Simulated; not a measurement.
## Simulated STM of Ir(110)-(1x2)-Gd surface alloy

What would an STM show on Ir(110)-(1x2)-Gd surface alloy at several biases?

Main program and level: unnamed code; plane-wave DFT, PBE-D3(BJ), built-in PAW, in the first sound run; inputs show where later runs differ.

### Step 1. Starting point

The cell holds 10 atoms: 9 Ir and 1 Gd. Cell: a = 7.680 Å, b = 2.715 Å, c = 23.611 Å, α = 90.0°, β = 90.0°, γ = 90.0°. Vacuum lies along c.

### Step 2. Relaxation

The structure is relaxed first, because levels and dipoles at a surface follow the positions of the outer atoms.

input.yaml reads:

```yaml
crystal:
  lattice:
    - [7.68, 0.0, 0.0]
    - [0.0, 2.7152900398, 0.0]
    - [0.0, 0.0, 23.6105800795]
  atoms:
    - { symbol: Ir, position: [0.0, 0.0, 0.3600080969] }
    - { symbol: Ir, position: [0.5, 0.0, 0.3600080969] }
    - { symbol: Ir, position: [0.25, 0.5, 0.4175096498] }
    - { symbol: Ir, position: [0.75, 0.5, 0.4175096498] }
    - { symbol: Ir, position: [0.0, 0.0, 0.4750112027] }
    - { symbol: Ir, position: [0.5, 0.0, 0.4750112027] }
    - { symbol: Ir, position: [0.25, 0.5, 0.5325127556] }
    - { symbol: Ir, position: [0.75, 0.5, 0.5325127556] }
    - { symbol: Ir, position: [0.0, 0.0, 0.5900143085] }
    - { symbol: Gd, position: [0.5, 0.0, 0.6399919031], spin: 7.0 }
magnetization:
  spin_polarized: true
kpoints:
  mp_grid: { grid: [4, 10, 1] }
hamiltonian:
  xc: pbe
  dispersion: d3bj
scf:
  occupations: { method: fermi_dirac, width: 0.1 }
  convergence: { dr2_threshold: 1.0e-08 }
efield:
  axis: 3
  dipole_correction: true
  ramp_position: 0.97
  ramp_width: 0.06
relax:
  f_tol: 0.015
  max_steps: 90
  constraints: [{ sites: [0, 1, 2, 3] }]
output:
  write_potential: true
  write_density: true
  volumetric_format: npy
```

Launch:

```bash
> dft run input.yaml --threads 4 --pin off --max-ram 6144MiB --backend cpu --events-out ev --progress --plain --runs-dir out
```

Numbers of over 12 decimals in the logs are rounded to 6 here.

What it wrote:

```text
Engine: dft, x86_64-unknown-linux-gnu
Pseudopotentials: kind: paw
Pseudopotential: Ir, paw, valence charge 17, recommended cutoff 420 eV (normal), Ir.paw
Pseudopotential: Gd, paw, valence charge 18, recommended cutoff 420 eV (normal), Gd.paw
Functional definition: PBE
  parameter kappa = 0.804
  parameter beta = 0.066725
  exchange = pbe_x(kappa = kappa, mu = beta*pi^2/3)
  correlation = pbe_c(beta = beta)
Crystal: 10 atoms, lattice volume = 492.362 Å³
Basis set: ecut = 420 eV, 9687 PW (Γ), exchange–correlation on 108×40×320 points (8 copies of the dense FFT grid, shifted against one another)
Bands: 107, of which v1, the nominal top of the filled ones, is band 86 counted from 1 (85 counted from 0)
Symmetry: 4 space group operations
k-points: 18 of 40
Non-local potential: Ir, projectors of the file, l = 0: 3, l = 1: 2, l = 2: 2, l = 3: 1
Non-local potential: Gd, projectors of the file, l = 0: 3, l = 1: 2, l = 2: 2, l = 3: 3
PAW form: soft (Blöchl's): semilocal exchange-correlation on the pseudo side does not see the compensation charge
PAW one-centre angular grid: Ir, 590 points (default); XC on 64 Gauss nodes
PAW one-centre angular grid: Gd, 590 points (default); XC on 64 Gauss nodes
Initial density: superposition of atomic densities (neutral atoms: chi_scale 0, normalization atom)
Starting moments: Σ|m| = 7 μB on 1 of 10 sites
Initial wavefunctions: pseudopotential atomic-orbital guess
Functional: x = pbe(κ = 0.804, μ = 0.219515), c = pbe(β = 0.066725)
SCF iter   1: F=—  HF=-116750.010895 eV  |F-HF|=—  |Δ(HF+E_count)|=         —  Δρ=1.51e-2 (↑1.40e-2 ↓1.51e-2)  dr2=1.58e1  dr2_m=9.57e-2  M=7.103 μB ∫|m|=7.198 μB  β_m=1.00  ethr=3.10e-3  p=-0.000 e·Å  D=-6.06e-8 V/Å  ΔV_dip=0.00 eV  dr2_dipole=3.63e-1  V_vac-E_F(+/−)=6.57/6.57 eV  ⟨swp⟩=8.9  Hψ=17504  notcnv=0  defer=8
Mixer restart at iter 1: flushing history
efield: sawtooth ramp at fractional position 0.9700 (set: `efield.ramp_position`, or a place that a band, a saddle search or an elastic batch's reference lends), width 0.0600; the density the first Hamiltonian is built on has a dipole p = -0.000 e·Å; the dipole correction subtracts the counter field D = -6.06e-8 V/Å, which shifts the + side's vacuum level by +0.00 eV against the − side's; the planar-averaged density in the ramp window peaks in size at 1.1e-6 e/Å³
preconditioner: auto → LDOS  [metal: Δε(μ)=0.008 eV  Ē_g=6.685 eV  σ=0.100 eV  W_gap=0.02  n_scr=76 (ndim 8)  ℏωp=16.5 eV  f_vac=0.586  D(μ)=14.95/eV (n_scr^D=82)]
spin=Collinear: LDOS preconditioning applied to the charge; magnetization (m = ρ↑ − ρ↓) channel mixes plain (no charge-response kernel on spin).
SCF iter   2: F=—  HF=-116748.046505 eV  |F-HF|=—  |Δ(HF+E_count)|=    1.96e0  Δρ=9.01e-3 (↑9.01e-3 ↓8.32e-3)  dr2=4.94e0  dr2_m=4.24e-3  M=7.084 μB ∫|m|=7.253 μB  β_m=0.43  ethr=3.10e-3  p=0.147 e·Å  D=5.40e-2 V/Å  ΔV_dip=-1.27 eV  dr2_dipole=1.96e-3  V_vac-E_F(+/−)=4.75/6.03 eV  ⟨swp⟩=3.1  Hψ=6372  notcnv=0  defer=59
density mixer auto → msr1: a metal under ldos (density of states about μ 2.54 of a free-electron gas's, 76 screened modes)
SCF iter   3: F=—  HF=-116747.462446 eV  |F-HF|=—  |Δ(HF+E_count)|=   5.84e-1  Δρ=4.45e-3 (↑4.41e-3 ↓4.45e-3)  dr2=2.12e0  dr2_m=2.26e-2  M=7.153 μB ∫|m|=7.371 μB  β_m=0.53  ethr=2.89e-3  p=0.288 e·Å  D=1.06e-1 V/Å  ΔV_dip=-2.50 eV  dr2_dipole=9.40e-1  V_vac-E_F(+/−)=2.98/5.48 eV  ⟨swp⟩=4.0  Hψ=6228  notcnv=0  defer=57
SCF iter   4: F=—  HF=-116747.493287 eV  |F-HF|=—  |Δ(HF+E_count)|=   3.08e-2  Δρ=2.33e-3 (↑2.17e-3 ↓2.33e-3)  dr2=2.89e-1  dr2_m=1.50e-3  M=7.197 μB ∫|m|=7.432 μB  β_m=0.68  ethr=1.24e-3  p=0.248 e·Å  D=9.11e-2 V/Å  ΔV_dip=-2.15 eV  dr2_dipole=2.83e-2  V_vac-E_F(+/−)=3.23/5.38 eV  ⟨swp⟩=2.6  Hψ=4809  notcnv=0  defer=55
SCF iter   5: F=—  HF=-116747.519576 eV  |F-HF|=—  |Δ(HF+E_count)|=   2.63e-2  Δρ=1.53e-3 (↑1.44e-3 ↓1.53e-3)  dr2=1.77e-1  dr2_m=1.35e-3  M=7.291 μB ∫|m|=7.548 μB  β_m=0.63  ethr=1.69e-4  p=0.250 e·Å  D=9.19e-2 V/Å  ΔV_dip=-2.17 eV  dr2_dipole=8.43e-2  V_vac-E_F(+/−)=3.09/5.26 eV  ⟨swp⟩=2.4  Hψ=6058  notcnv=0  defer=56
SCF iter   6: F=—  HF=-116747.531639 eV  |F-HF|=—  |Δ(HF+E_count)|=   1.21e-2  Δρ=1.30e-3 (↑1.30e-3 ↓6.71e-4)  dr2=1.69e-1  dr2_m=1.59e-3  M=7.367 μB ∫|m|=7.655 μB  β_m=0.61  ethr=1.03e-4  p=0.239 e·Å  D=8.80e-2 V/Å  ΔV_dip=-2.08 eV  dr2_dipole=7.75e-2  V_vac-E_F(+/−)=3.07/5.14 eV  ⟨swp⟩=2.3  Hψ=6412  notcnv=0  defer=54
SCF iter   7: F=—  HF=-116747.536098 eV  |F-HF|=—  |Δ(HF+E_count)|=   4.46e-3  Δρ=7.98e-4 (↑7.98e-4 ↓4.19e-4)  dr2=5.41e-2  dr2_m=8.85e-4  M=7.445 μB ∫|m|=7.762 μB  β_m=0.67  ethr=9.88e-5  p=0.218 e·Å  D=8.01e-2 V/Å  ΔV_dip=-1.89 eV  dr2_dipole=2.20e-2  V_vac-E_F(+/−)=3.19/5.08 eV  ⟨swp⟩=1.7  Hψ=4349  notcnv=0  defer=52
SCF iter   8: F=—  HF=-116747.535733 eV  |F-HF|=—  |Δ(HF+E_count)|=   3.65e-4  Δρ=2.89e-4 (↑2.21e-4 ↓2.89e-4)  dr2=3.70e-3  dr2_m=8.92e-5  M=7.490 μB ∫|m|=7.846 μB  β_m=0.70  ethr=3.16e-5  p=0.192 e·Å  D=7.07e-2 V/Å  ΔV_dip=-1.67 eV  dr2_dipole=1.32e-3  V_vac-E_F(+/−)=3.38/5.05 eV  ⟨swp⟩=2.3  Hψ=5734  notcnv=0  defer=52
SCF iter   9: F=—  HF=-116747.536297 eV  |F-HF|=—  |Δ(HF+E_count)|=   5.65e-4  Δρ=1.37e-4 (↑1.17e-4 ↓1.37e-4)  dr2=6.02e-4  dr2_m=2.78e-5  M=7.477 μB ∫|m|=7.831 μB  β_m=0.66  ethr=2.16e-6  p=0.198 e·Å  D=7.28e-2 V/Å  ΔV_dip=-1.72 eV  dr2_dipole=9.65e-5  V_vac-E_F(+/−)=3.34/5.06 eV  ⟨swp⟩=2.2  Hψ=5822  notcnv=0  defer=52
SCF iter  10: F=—  HF=-116747.536388 eV  |F-HF|=—  |Δ(HF+E_count)|=   9.09e-5  Δρ=1.16e-4 (↑1.16e-4 ↓5.85e-5)  dr2=8.69e-4  dr2_m=2.05e-5  M=7.474 μB ∫|m|=7.829 μB  β_m=0.61  ethr=3.52e-7  p=0.202 e·Å  D=7.42e-2 V/Å  ΔV_dip=-1.75 eV  dr2_dipole=3.44e-4  V_vac-E_F(+/−)=3.32/5.07 eV  ⟨swp⟩=2.2  Hψ=5878  notcnv=0  defer=52
SCF iter  11: F=—  HF=-116747.536493 eV  |F-HF|=—  |Δ(HF+E_count)|=   1.05e-4  Δρ=8.62e-5 (↑8.62e-5 ↓4.23e-5)  dr2=5.29e-4  dr2_m=1.16e-5  M=7.481 μB ∫|m|=7.840 μB  β_m=0.58  ethr=3.52e-7  p=0.201 e·Å  D=7.39e-2 V/Å  ΔV_dip=-1.75 eV  dr2_dipole=2.32e-4  V_vac-E_F(+/−)=3.32/5.07 eV  ⟨swp⟩=1.9  Hψ=4608  notcnv=0  defer=52
SCF iter  12: F=—  HF=-116747.536529 eV  |F-HF|=—  |Δ(HF+E_count)|=   3.66e-5  Δρ=3.08e-5 (↑2.63e-5 ↓3.08e-5)  dr2=7.22e-5  dr2_m=1.74e-6  M=7.489 μB ∫|m|=7.854 μB  β_m=0.66  ethr=3.09e-7  p=0.200 e·Å  D=7.34e-2 V/Å  ΔV_dip=-1.73 eV  dr2_dipole=3.07e-5  V_vac-E_F(+/−)=3.34/5.07 eV  ⟨swp⟩=2.0  Hψ=5157  notcnv=0  defer=52
[...]
SCF iter   6: F=—  HF=-116749.262952 eV  |F-HF|=—  |Δ(HF+E_count)|=   4.36e-6  Δρ=1.19e-5 (↑8.55e-6 ↓1.19e-5)  dr2=1.05e-6  dr2_m=2.94e-7  M=6.889 μB ∫|m|=7.548 μB  β_m=0.69  ethr=1.48e-8  p=0.226 e·Å  D=8.30e-2 V/Å  ΔV_dip=-1.96 eV  dr2_dipole=6.43e-8  V_vac-E_F(+/−)=3.00/4.96 eV  ⟨swp⟩=2.0  Hψ=5619  notcnv=0  defer=63
SCF iter   7: F=—  HF=-116749.262955 eV  |F-HF|=—  |Δ(HF+E_count)|=   3.45e-6  Δρ=8.71e-6 (↑8.71e-6 ↓7.30e-6)  dr2=2.24e-6  dr2_m=2.02e-7  M=6.888 μB ∫|m|=7.549 μB  β_m=0.69  ethr=6.12e-10  p=0.226 e·Å  D=8.30e-2 V/Å  ΔV_dip=-1.96 eV  dr2_dipole=4.80e-7  V_vac-E_F(+/−)=3.00/4.96 eV  ⟨swp⟩=3.1  Hψ=7557  notcnv=0  defer=63
SCF iter   8: F=—  HF=-116749.262956 eV  |F-HF|=—  |Δ(HF+E_count)|=   2.52e-7  Δρ=5.70e-6 (↑5.56e-6 ↓5.70e-6)  dr2=3.79e-7  dr2_m=1.16e-7  M=6.887 μB ∫|m|=7.549 μB  β_m=0.67  ethr=6.12e-10  p=0.226 e·Å  D=8.30e-2 V/Å  ΔV_dip=-1.96 eV  dr2_dipole=4.48e-9  V_vac-E_F(+/−)=3.00/4.96 eV  ⟨swp⟩=2.0  Hψ=5787  notcnv=0  defer=63
SCF iter   9: F=—  HF=-116749.262956 eV  |F-HF|=—  |Δ(HF+E_count)|=   1.13e-7  Δρ=4.72e-6 (↑4.72e-6 ↓3.74e-6)  dr2=7.29e-7  dr2_m=4.91e-8  M=6.886 μB ∫|m|=7.550 μB  β_m=0.61  ethr=2.21e-10  p=0.226 e·Å  D=8.30e-2 V/Å  ΔV_dip=-1.96 eV  dr2_dipole=1.54e-7  V_vac-E_F(+/−)=3.00/4.96 eV  ⟨swp⟩=2.8  Hψ=7246  notcnv=0  defer=63
SCF iter  10: F=—  HF=-116749.262956 eV  |F-HF|=—  |Δ(HF+E_count)|=   1.01e-7  Δρ=3.21e-6 (↑3.21e-6 ↓2.76e-6)  dr2=1.10e-7  dr2_m=3.52e-8  M=6.885 μB ∫|m|=7.551 μB  β_m=0.76  ethr=2.21e-10  p=0.226 e·Å  D=8.30e-2 V/Å  ΔV_dip=-1.96 eV  dr2_dipole=2.51e-8  V_vac-E_F(+/−)=3.00/4.96 eV  ⟨swp⟩=2.0  Hψ=5525  notcnv=0  defer=63
SCF iter  11: F=—  HF=-116749.262956 eV  |F-HF|=—  |Δ(HF+E_count)|=   1.28e-7  Δρ=2.35e-6 (↑2.35e-6 ↓2.26e-6)  dr2=2.03e-8  dr2_m=2.14e-8  M=6.885 μB ∫|m|=7.551 μB  β_m=0.88  ethr=6.46e-11  p=0.226 e·Å  D=8.30e-2 V/Å  ΔV_dip=-1.96 eV  dr2_dipole=6.10e-10  V_vac-E_F(+/−)=3.00/4.96 eV  ⟨swp⟩=2.2  Hψ=6148  notcnv=0  defer=63
SCF iter  12: F=—  HF=-116749.262956 eV  |F-HF|=—  |Δ(HF+E_count)|=   7.74e-8  Δρ=1.37e-6 (↑1.37e-6 ↓1.17e-6)  dr2=3.51e-8  dr2_m=3.54e-9  M=6.884 μB ∫|m|=7.553 μB  β_m=0.76  ethr=1.19e-11  p=0.226 e·Å  D=8.30e-2 V/Å  ΔV_dip=-1.96 eV  dr2_dipole=2.07e-9  V_vac-E_F(+/−)=3.00/4.96 eV  ⟨swp⟩=3.4  Hψ=9501  notcnv=0  defer=63
SCF iter  13: F=—  HF=-116749.262956 eV  |F-HF|=—  |Δ(HF+E_count)|=   1.88e-8  Δρ=4.25e-7 (↑4.25e-7 ↓3.42e-7)  dr2=5.92e-9  dr2_m=3.26e-10  M=6.883 μB ∫|m|=7.553 μB  β_m=0.75  ethr=1.19e-11  p=0.226 e·Å  D=8.30e-2 V/Å  ΔV_dip=-1.96 eV  dr2_dipole=1.12e-10  V_vac-E_F(+/−)=3.00/4.96 eV  ⟨swp⟩=3.2  Hψ=8158  notcnv=0  defer=63
SCF iter  14: F=-116749.262956 eV  HF=-116749.262956 eV  |F-HF|=2.36e-9  |Δ(HF+E_count)|=   5.68e-9  Δρ=1.80e-7 (↑1.71e-7 ↓1.80e-7)  dr2=7.68e-10  dr2_m=5.69e-11  M=6.883 μB ∫|m|=7.553 μB  ethr=3.46e-12  p=0.226 e·Å  D=8.30e-2 V/Å  ΔV_dip=-1.96 eV  dr2_dipole=9.79e-11  V_vac-E_F(+/−)=3.00/4.96 eV  ⟨swp⟩=7.1  Hψ=25455  notcnv=0
SCF 7 converged in 14 iterations: F = -116749.262956 eV  dr2 = 7.68e-10
relax step   7: F+E_penalty+E_count = -116749.26295596 eV  Δ(F+E_penalty+E_count) = -1.232e-3 eV  max|allowed force component| = 1.421e-2 eV/Å  Δτ_max = 0.0131 Å  (14 SCF iters, accepted)
NSCF: frozen V_eff on 18 k-points
the band table was solved once a step of the walk had ended and its energy, with any forces and stress, was formed, with the checks that follow a solve (18324 applications of the Hamiltonian). They found nothing against the state; the energy, forces and stress were not computed again (output.eigenvalues in the input reference)
WARN: The output density's exchange-correlation potential varies sharply where the density is thin. Do not read a vacuum level from v_tot or v_xc, or from such a field of the output density. On a cell that repeats whose density bears no net charge and no dipole along the vacuum's axis use v_es (v_loc + v_h of the components); under efield.dipole_correction with no amplitude use v_es + v_field, which holds any externa [...]
SCF converged after 14 iterations
Magnetization: 6.8829 μB (88.9414 up, 82.0586 down)
Absolute magnetization: 7.5536 μB (∫|ρ↑−ρ↓|, with the PAW one-centre terms)
Spin contamination: 0.8069 ħ² per cell (⟨S²⟩ above its minimum at these occupations)
Per-site moments (μB) at R_I (Å): [(-0.00442363, 1.070047), (-0.061442, 1.120057), (-0.012719, 1.095908), (-0.012719, 1.095908), (-0.024176, 1.070047), (-0.048725, 1.120057), (-0.042396, 1.080447), (-0.042396, 1.080447), (-0.035623, 1.080447), (6.950364, 1.120057)]
Free energy (F): -116749.262956 eV
Harris-Foulkes:  -116749.262956 eV  (|F-HF|=2.36e-9)
Internal energy: -116748.838298 eV  (E = F + TS)
E sigma→0 (E₀):  -116749.050627 eV
Entropy (-TS):   -0.424658 eV (-42.466 meV/atom)
Fermi energy:    4.719004 eV
Dipole field:    D = 0.083004 V/Å  (p = 0.225851 e·Å, saw-weighted, corrected)
Work function:   Φ+ = 3.0024 eV   Φ− = 4.9622 eV
Levels:          The Fermi level and band energies are counted from a zero that moves with the ramp; work functions are not
--- Per-component energies (eV) ---
  E_band       = -4046.739150
  E_kinetic    = 6004.621079
  E_local      = -261832.000489  (includes V_loc(G=0)·N_el)
  E_nonlocal   = 951.112863
  E_hartree    = 127979.935354
  E_xc         = -2637.961265
  E_vxc        = -2944.075220  (∫ρ·V_xc dr)
  E_paw        = -89462.368068  (= ΣΔE_a)
  E_vpaw       = -2194.190899  (= ΣTr[D̂ρ^β])
  E_aug_tail   = 0.000531  (compensation charges beyond the density's cutoff)
  E_efield     = 0.009373  (sawtooth field / dipole correction)
  E_vefield    = 7.922872  (∫n·V_field dr)
  E_ewald      = 102252.687035
  E_disp       = -4.874712  (pairwise vdW)
  E_smearing   = -0.424658  (= −TS)
  E_closure    = -0.000000  (closes the sum)
  Σ components = -116749.262956   (vs F -116749.262956, Δ=0.00e0)
--- Forces (eV/Å), atoms counted from 1 ---
  atom   1  Ir     0.00000000     0.00000000     0.80601987
  atom   2  Ir     0.00000000     0.00000000     1.17264186
  atom   3  Ir     0.30754767    -0.00000000    -1.00180879
  atom   4  Ir    -0.30754767    -0.00000000    -1.00180879
  atom   5  Ir     0.00000000    -0.00000000    -0.00498973
  atom   6  Ir     0.00000000     0.00000000     0.01421486
  atom   7  Ir    -0.00422062     0.00000000    -0.00009779
  atom   8  Ir     0.00422062    -0.00000000    -0.00009779
  atom   9  Ir     0.00000000     0.00000000     0.01119496
  atom  10  Gd     0.00000000     0.00000000     0.00471970
  max |Σ_I F_I| component: 1.16e-5 eV/Å
--- Band table (eV; the first three rows and the last of 36) ---
  k-point 0 ↑: bands = [... 82 lower, 3.5528, 3.7187, 3.8657, 3.8721, 4.0341, 4.2428, 4.5033, 4.5722, ... 17 higher]
  k-point 1 ↑: bands = [... 82 lower, 3.6634, 3.7667, 3.7729, 3.8004, 4.0832, 4.0850, 4.4168, 4.4967, ... 17 higher]
  k-point 2 ↑: bands = [... 82 lower, 3.4381, 3.6566, 3.6727, 4.0074, 4.0334, 4.1757, 4.2747, 4.3832, ... 17 higher]
  k-point 17 ↓: bands = [... 82 lower, 5.5808, 5.6262, 5.7581, 5.7631, 5.8625, 5.8885, 5.9424, 5.9830, ... 17 higher]
--- Relaxed structure (7 steps of the walk, 7 accepted, 0 SCFs on fresh bases) ---
  F+E_penalty+E_count = -116749.26295596 eV   max|allowed force component| = 1.421e-2 eV/Å
  atoms:
    - { symbol: Ir, position: [0.0, 0.0, 0.360008] }
    - { symbol: Ir, position: [0.5, 0.0, 0.360008] }
    - { symbol: Ir, position: [0.25, 0.500000, 0.417510] }
    - { symbol: Ir, position: [0.75, 0.500000, 0.417510] }
    - { symbol: Ir, position: [0.0, -2.4785314198202685e-18, 0.469876] }
    - { symbol: Ir, position: [0.5, 2.554478440920158e-19, 0.475540] }
    - { symbol: Ir, position: [0.248212, 0.500000, 0.534476] }
    - { symbol: Ir, position: [0.751788, 0.500000, 0.534476] }
    - { symbol: Ir, position: [0.0, -2.7612024273392823e-18, 0.584294] }
    - { symbol: Gd, position: [0.5, -1.7857324492612927e-17, 0.602997] }
```

Wall time 9.1 min (4 threads of Intel Xeon Platinum 8488C (Sapphire Rapids), shared host); peak memory 2.2 GiB; 34 min of CPU time.

The steps of the relaxation:

| step | energy less that of the first step (eV) | largest force component (eV/Å) |
| --- | --- | --- |
| 1 | 0.0000 | 2.4178 |
| 2 | -0.6632 | 2.4128 |
| 3 | -1.1636 | 2.0463 |
| 4 | -1.5219 | 1.2374 |
| 5 | -1.6903 | 0.5536 |
| 6 | -1.7252 | 0.1172 |
| 7 | -1.7264 | 0.0142 |

Forces are held to the 4 operations that the run works with; a distortion that breaks them can't arise in this run.

The atoms that moved most (Å):

| atom | dx | dy | dz | length |
| --- | --- | --- | --- | --- |
| Gd10 | 0.000 | 0.000 | -0.873 | 0.873 |
| Ir9 | 0.000 | 0.000 | -0.135 | 0.135 |
| Ir5 | 0.000 | 0.000 | -0.121 | 0.121 |
| Ir7 | -0.014 | 0.000 | 0.046 | 0.048 |
| Ir8 | 0.014 | 0.000 | 0.046 | 0.048 |
| Ir6 | 0.000 | 0.000 | 0.012 | 0.012 |

Numbers from this step:

```
energy at zero smearing        : -116749.0506 eV
total moment                   : 6.883 μB
work function, upper face      : 3.002 eV
work function, lower face      : 4.962 eV
dipole along the normal        : 0.2259 e·Å
step between the vacuum levels : -1.960 eV
```

Site moment by atom:

| atom | site moment (μB) |
| --- | --- |
| Ir1 | 0.00 |
| Ir2 | -0.06 |
| Ir3 | -0.01 |
| Ir4 | -0.01 |
| Ir5 | -0.02 |
| Ir6 | -0.05 |
| Ir7 | -0.04 |
| Ir8 | -0.04 |
| Ir9 | -0.04 |
| Gd10 | 6.95 |

The relaxation took 7 steps and lowered the energy by 1.7 eV; the largest force on the free atoms ends at 0.014 eV/Å.

The work function of the upper face is 3.00 eV.

(Part 1 of 3 ends here.)

[Logs are printed without paths, hosts, clocks, repeated set-up lines and the standing remarks that a program may print on its own settings, such as how far it seeks lower states.]

[Hosts, paths, dates, database ids (printed as entryN), source tags and the programs' standing remarks are cut or masked in the printed files.]
